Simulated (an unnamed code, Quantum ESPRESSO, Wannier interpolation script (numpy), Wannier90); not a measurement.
**Spin Hall response of honeycomb InSb sheet capped with Cl on both sides**

Wanted: a Wannier model of honeycomb InSb sheet capped with Cl on both sides with spin–orbit coupling and its spin Hall conductivity.

Program: the unnamed code. Level of theory: PBE, plane waves, spinors with spin–orbit coupling; Wannier interpolation. Results are calculated unless marked as measured.

### 1. The starting structure

The cell holds 4 atoms: 1 In, 1 Sb and 2 Cl. Cell: a = 4.993 Å, b = 4.993 Å, c = 18.450 Å, α = 90.0°, β = 90.0°, γ = 120.0°. own sheet built from covalent radii, 13 A of vacuum; start for a relaxation. Vacuum lies along c.

 

### 2. Coarse relaxation

The built sheet is only a guess, so atoms and in-plane cell are relaxed first, cheaply: no spin–orbit coupling and a coarse mesh. The height of the cell is held.

Contents of input.yaml:

```yaml
crystal:
  lattice:
    - [4.99256, 0.0, 0.0]
    - [-2.49628, 4.323683, 0.0]
    - [0.0, 0.0, 18.45]
  atoms:
    - { symbol: In, position: [0.33333333, 0.66666667, 0.51585366] }
    - { symbol: Sb, position: [0.66666667, 0.33333333, 0.48333333] }
    - { symbol: Cl, position: [0.33333333, 0.66666667, 0.64810298] }
    - { symbol: Cl, position: [0.66666667, 0.33333333, 0.35271003] }
kpoints:
  mp_grid: { grid: [4, 4, 1] }
scf:
  occupations: { method: fermi_dirac, width: 0.05 }
  max_iter: 100
hamiltonian:
  xc: pbe
relax:
  adjacent_minimum: "off"
  f_tol: 0.05
  max_steps: 40
  cell: { fix: [c, alpha, beta] }
```

On the command line:

```bash
> dft run input.yaml --threads 4 --pin off --max-ram 10240MiB --backend cpu --events-out ev --progress --plain --runs-dir out
```

Numbers of over 12 decimals in the logs are rounded to 6 here.

Output:

```text
Engine: dft, x86_64-unknown-linux-gnu
Pseudopotentials: kind: paw
Pseudopotential: In, paw, valence charge 13, recommended cutoff 420 eV (normal), In.paw
Pseudopotential: Sb, paw, valence charge 15, recommended cutoff 420 eV (normal), Sb.paw
Pseudopotential: Cl, paw, valence charge 7, recommended cutoff 420 eV (normal), Cl.paw
Functional definition: PBE
  parameter kappa = 0.804
[...]
cell:  # Å, volume = 381.8063 Å³
    - [4.888302, 0.0, 0]
    - [-2.444151, 4.233394, 0]
    - [0, 0, 18.45]
  atoms:
    - { symbol: In, position: [0.333333, 0.666667, 0.519745] }
    - { symbol: Sb, position: [0.666667, 0.333333, 0.480274] }
    - { symbol: Cl, position: [0.333333, 0.666667, 0.648169] }
    - { symbol: Cl, position: [0.666667, 0.333333, 0.351811] }
[key lines of the parts left out:]
SCF converged after 5 iterations
Free energy (F): -14243.461090 eV
Fermi energy:    -2.956226 eV
P = ⅓ Tr σ = -0.0073 GPa (-0.073 kbar)
```

Wall time 3.3 s (4 threads of AMD EPYC 9R45 (Zen 5), shared host); peak memory 0.71 GiB; 9.8 s of CPU time.

The steps of the relaxation:

```tsv
step	energy less that of the first step (eV)	largest force component (eV/Å)	pressure (GPa)	volume (Å³)
1	0.0000	0.6566	-0.40	398.27
2	-0.0145	0.3481	-0.21	393.12
3	-0.0355	0.1103	0.01	392.07
4	-0.0391	0.0353	-0.08	389.40
5	-0.0412	0.0268	-0.06	385.28
6	-0.0419	0.0075	-0.01	381.81
7*	-0.0412	0.0073	-0.01	381.81
```

Relaxation steps marked * repeat the geometry before them on a plane-wave basis chosen anew for their cell, so energy and pressure can jump there.

The run keeps the 6 symmetry operations that it works with, so distortions that break them were not tested.

```tsv
cell as run	before	after	change
a (Å)	4.993	4.888	-2.1 %
b (Å)	4.993	4.888	-2.1 %
```

The atoms that moved most (Å, along periodic axes as changes of fractional coordinates times the final cell, across vacuum about the mean position):

```tsv
atom	dx	dy	dz	length
In1	0.000	0.000	0.072	0.072
Sb2	0.000	0.000	-0.056	0.056
Cl4	0.000	0.000	-0.017	0.017
```

Final coordinates:

```cif
data_structure
_symmetry_space_group_name_H-M 'P 1'
_symmetry_Int_Tables_number 1
_cell_length_a 4.8883
_cell_length_b 4.8883
_cell_length_c 18.4500
_cell_angle_alpha 90.000
_cell_angle_beta 90.000
_cell_angle_gamma 120.000
_cell_volume 381.81
loop_
_atom_site_label
_atom_site_type_symbol
_atom_site_fract_x
_atom_site_fract_y
_atom_site_fract_z
_atom_site_occupancy
In1 In 0.33333 0.66667 0.51974 1
Sb2 Sb 0.66667 0.33333 0.48027 1
Cl3 Cl 0.33333 0.66667 0.64817 1
Cl4 Cl 0.66667 0.33333 0.35181 1
```

### 3. Relaxation

A finer mesh and a tighter force limit carry the relaxation on; a new start also renews the basis for the changed cell.

Contents of input.yaml:

```yaml
crystal:
  lattice:
    - [4.8883018708, 0.0, 0.0]
    - [-2.4441509354, 4.2333936015, 0.0]
    - [0.0, 0.0, 18.45]
  atoms:
    - { symbol: In, position: [0.3333333333, 0.6666666667, 0.5197448624] }
    - { symbol: Sb, position: [0.6666666667, 0.3333333333, 0.4802743287] }
    - { symbol: Cl, position: [0.3333333333, 0.6666666667, 0.6481693741] }
    - { symbol: Cl, position: [0.6666666667, 0.3333333333, 0.3518114348] }
kpoints:
  mp_grid: { grid: [6, 6, 1] }
scf:
  occupations: { method: fermi_dirac, width: 0.05 }
  max_iter: 100
hamiltonian:
  xc: pbe
relax:
  adjacent_minimum: "off"
  f_tol: 0.01
  max_steps: 60
  cell: { fix: [c, alpha, beta] }
```

Output:

```text
[...]
Crystal: 4 atoms, lattice volume = 381.806 Å³
Basis set: ecut = 420 eV, 7459 PW (Γ), exchange–correlation on 72×72×250 points (8 copies of the dense FFT grid, shifted against one another)
Bands: 26, of which v1, the nominal top of the filled ones, is band 21 counted from 1 (20 counted from 0)
Symmetry: 6 space group operations
[...]
k-points: 7 of 36 (time reversal used)
[...]
--- Relaxed structure (4 steps of the walk, 4 accepted, 1 SCFs on fresh bases) ---
[...]
cell:  # Å, volume = 379.7123 Å³
    - [4.874879, 0.0, 0]
    - [-2.437440, 4.221769, 0]
    - [0, 0, 18.45]
  atoms:
    - { symbol: In, position: [0.333333, 0.666667, 0.519986] }
    - { symbol: Sb, position: [0.666667, 0.333333, 0.480033] }
    - { symbol: Cl, position: [0.333333, 0.666667, 0.648331] }
    - { symbol: Cl, position: [0.666667, 0.333333, 0.351650] }
[key lines of the parts left out:]
SCF converged after 6 iterations
Free energy (F): -14243.519180 eV
Fermi energy:    -2.927144 eV
P = ⅓ Tr σ = -0.0009 GPa (-0.009 kbar)
```

It took 2.8 s on 4 threads; peak memory 0.72 GiB.

The steps of the relaxation:

```tsv
step	energy less that of the first step (eV)	largest force component (eV/Å)	pressure (GPa)	volume (Å³)
1	0.0000	0.0171	-0.03	381.81
2	-0.0001	0.0189	-0.03	380.60
3	-0.0004	0.0107	0.00	379.87
4	-0.0004	0.0012	0.00	379.71
5*	-0.0003	0.0012	0.00	379.71
```

Relaxation steps marked * repeat the geometry before them on a plane-wave basis chosen anew for their cell, so energy and pressure can jump there.

Forces are held to the 6 operations that the run works with; a distortion that breaks them can't arise in this run.

```tsv
cell as run	before	after	change
a (Å)	4.888	4.875	-0.3 %
b (Å)	4.888	4.875	-0.3 %
```

Final coordinates:

```xyz
4
Lattice="4.8749 0.0000 0.0000 -2.4374 4.2218 0.0000 0.0000 0.0000 18.4500" Properties=species:S:1:pos:R:3
In    0.0000    2.8145    9.5937
Sb    2.4374    1.4073    8.8566
Cl    0.0000    2.8145   11.9617
Cl    2.4374    1.4073    6.4879
```

### 4. SCF on spinors

Without spin–orbit coupling the spin Hall conductivity of a non-magnetic crystal vanishes, so the run uses two-component states. It also sets the energy scale for the windows of the Wannier step. A path through the zone is solved too, as a test for the model.

Contents of input.yaml:

```yaml
crystal:
  lattice:
    - [4.8748790088, 0.0, 0.0]
    - [-2.4374395044, 4.221769062, 0.0]
    - [0.0, 0.0, 18.45]
  atoms:
    - { symbol: In, position: [0.3333333333, 0.6666666667, 0.5199856672] }
    - { symbol: Sb, position: [0.6666666667, 0.3333333333, 0.4800333403] }
    - { symbol: Cl, position: [0.3333333333, 0.6666666667, 0.6483306658] }
    - { symbol: Cl, position: [0.6666666667, 0.3333333333, 0.3516503266] }
kpoints:
  mp_grid: { grid: [5, 5, 1] }
  band_path:
    path:
      - [0.0, 0.0, 0.0]
      - [0.5, 0.0, 0.0]
      - [0.3333333333, 0.3333333333, 0.0]
      - [0.0, 0.0, 0.0]
    npoints: 15
scf:
  occupations: { method: fermi_dirac, width: 0.05 }
  n_extra_bands: 12
  max_iter: 120
hamiltonian:
  xc: pbe
magnetization:
  noncollinear: true
  spin_orbit: true
output:
  write_bands: true
  eigenvalues: true
checkpoint:
  write: ck
```

Output:

```text
[...]
non-collinear run that drives no moment, with spin-orbit: no starting moment large enough to seed its density (crystal.atoms[].spin), no starting occupations that ask for one, no magnetisation constraint and no magnetic field, so the semilocal B_xc is pinned to zero
Crystal: 4 atoms, lattice volume = 379.712 Å³
Basis set: ecut = 420 eV, 7387 PW (Γ)
Bands: 54, of which v1, the nominal top of the filled ones, is band 42 counted from 1 (41 counted from 0)
Symmetry: 6 space group operations + 6 with time reversal
[...]
k-points: 5 of 25 (time reversal used)
Projection manifold: j_resolved (fully-relativistic pseudo-atomic orbitals)
[...]
SCF iter   1: F=—  HF=-14248.628819 eV  |F-HF|=—  |Δ(HF+E_count)|=         —  Δρ=1.77e-2  dr2=2.71e0  dr2_m=0.00e0 (ungated)  ethr=3.10e-3  |M|=0.00e0 ∫|m|=0.00e0 μB  |m|>n=0.0e0 m-floor=0.0e0 τ_xc=0.0e0  β_m=1.00  ⟨swp⟩=12.6  Hψ=1741  notcnv=0  defer=8
[...]
spin=Noncollinear: LDOS preconditioning applied to the charge; magnetization (m_x, m_y, m_z) channels mix plain (no charge-response kernel on spin).
SCF iter   2: F=—  HF=-14248.501840 eV  |F-HF|=—  |Δ(HF+E_count)|=   1.27e-1  Δρ=1.81e-2  dr2=2.93e0  dr2_m=0.00e0 (ungated)  ethr=3.10e-3  |M|=0.00e0 ∫|m|=0.00e0 μB  |m|>n=0.0e0 m-floor=0.0e0 τ_xc=0.0e0  β_m=0.77  ⟨swp⟩=3.8  Hψ=586  notcnv=0  defer=32
[...]
SCF iter   9: F=-14247.858132 eV  HF=-14247.858132 eV  |F-HF|=1.60e-8  |Δ(HF+E_count)|=   1.29e-7  Δρ=1.79e-6  dr2=1.42e-8  dr2_m=0.00e0 (ungated)  ethr=2.38e-10  |M|=0.00e0 ∫|m|=0.00e0 μB  |m|>n=0.0e0 m-floor=0.0e0 τ_xc=0.0e0  ⟨swp⟩=16.4  Hψ=1379  notcnv=0
SCF 1 converged in 9 iterations: F = -14247.858132 eV  dr2 = 1.42e-8
[...]
NSCF: frozen V_eff on 46 k-points
SCF converged after 9 iterations
Magnetization: |M| = 0.0000 μB,  M = (+0.0000, +0.0000, +0.0000) μB
Absolute magnetization: 0.0000 μB (∫|m|)
  site 0: m = (+0.0000, +0.0000, +0.0000) μB, |m| = 0.0000 μB  (R = 0.98 Å)
  site 1: m = (+0.0000, +0.0000, +0.0000) μB, |m| = 0.0000 μB  (R = 0.98 Å)
  site 2: m = (+0.0000, +0.0000, +0.0000) μB, |m| = 0.0000 μB  (R = 0.98 Å)
  site 3: m = (+0.0000, +0.0000, +0.0000) μB, |m| = 0.0000 μB  (R = 0.98 Å)
Free energy (F): -14247.858132 eV
[...]
Internal energy: -14247.852561 eV  (E = F + TS)
E sigma→0 (E₀):  -14247.855347 eV
Entropy (-TS):   -0.005571 eV (-1.393 meV/atom)
Fermi energy:    -2.845288 eV
[...]
--- Band table (eV; the first three rows and the last of 5) ---
  k-point 0: bands = [... 38 lower, -3.2484, -3.2484, -2.8494, -2.8494, -2.8414, -2.8414, -1.0804, -1.0804, ... 8 higher]
  k-point 1: bands = [... 38 lower, -4.2124, -4.2058, -3.3165, -3.3143, -1.4082, -1.3614, -0.8700, -0.8662, ... 8 higher]
  k-point 2: bands = [... 38 lower, -4.5372, -4.5313, -3.6030, -3.6024, -1.2891, -1.2744, -0.4744, -0.4662, ... 8 higher]
  k-point 4: bands = [... 38 lower, -4.5826, -4.5130, -4.0036, -3.9510, -0.4798, -0.3494, -0.0447, 0.1140, ... 8 higher]
```

Run time: 13 s. Hardware: 4 threads; peak memory 1.9 GiB.

Read from the output:

| Item | Value |
| --- | --- |
| Fermi energy | -2.845 eV |

The run, held to time reversal, converged; its Fermi energy lies at -2.85 eV on this program's zero.

### 5. Topological invariants

The run restarts from the converged density, follows the filled states over planes of the zone, and reads parities where the symmetry of the state allows it.

input.yaml, the sections that differ from step 4:

```yaml
kpoints:
  mp_grid: { grid: [5, 5, 1] }
checkpoint:
  read: ck
output:
  topological_invariants: true
# crystal, scf, hamiltonian, magnetization: as in step 4
```

Output:

```text
[...]
Crystal: 4 atoms, lattice volume = 379.712 Å³
Basis set: ecut = 420 eV, 7387 PW (Γ)
Bands: 54, of which v1, the nominal top of the filled ones, is band 42 counted from 1 (41 counted from 0)
Symmetry: 6 space group operations + 6 with time reversal
[...]
k-points: 5 of 25 (time reversal used)
[...]
--- Topological invariants of the lowest 42 bands, as many as the electrons (of this functional, at the state reached) ---
  two sampled axes: the sheet's index is ν = 0
  bands 42 and 43 are separated throughout the plane, as estimated from the states at the SCF's k-points
  smallest direct gap kept (no minimum is searched for): 0.0080 eV, known to 2.6e-4 eV, at k = (0.0000, 0.0000, 0.0000) in reciprocal vectors
  plane       ν
  k3 = 0      0
[key lines of the parts left out:]
Converged-ψ floor refinement (derivative, response, wavefunction or occupation consumer): ⟨swp⟩=8.0  Hψ=1983  notcnv=0
SCF converged after 3 iterations
Magnetization: |M| = 0.0000 μB,  M = (+0.0000, +0.0000, +0.0000) μB
Free energy (F): -14247.858132 eV
Fermi energy:    -2.845238 eV
```

The job ended after 12 s (4 threads; peak memory 2 GiB).

Planes of the zone:

```tsv
normal	place	result
b3	centre	ν = 0
```

The Z₂ index is 0: no edge states are protected by time reversal.

(Continued in part 2 of 2.)

[Logs and program files are shortened in this print: banners, set-up blocks, solver, clock and traceback lines can be left out without a mark of their own.]

[Logs are printed without paths, hosts, clocks, repeated set-up lines and the standing remarks that a program may print on its own settings, such as how far it seeks lower states.]

[Hosts, paths, dates, database ids (printed as entryN), source tags and the programs' standing remarks are cut or masked in the printed files.]

[Where a cell is said to come from a database of computed structures, the database is the Materials Project.]

[Lattice constants of own cells that a recipe calls measured were typed without a cited source.]

[This study's Quantum ESPRESSO runs used version 7.5.]
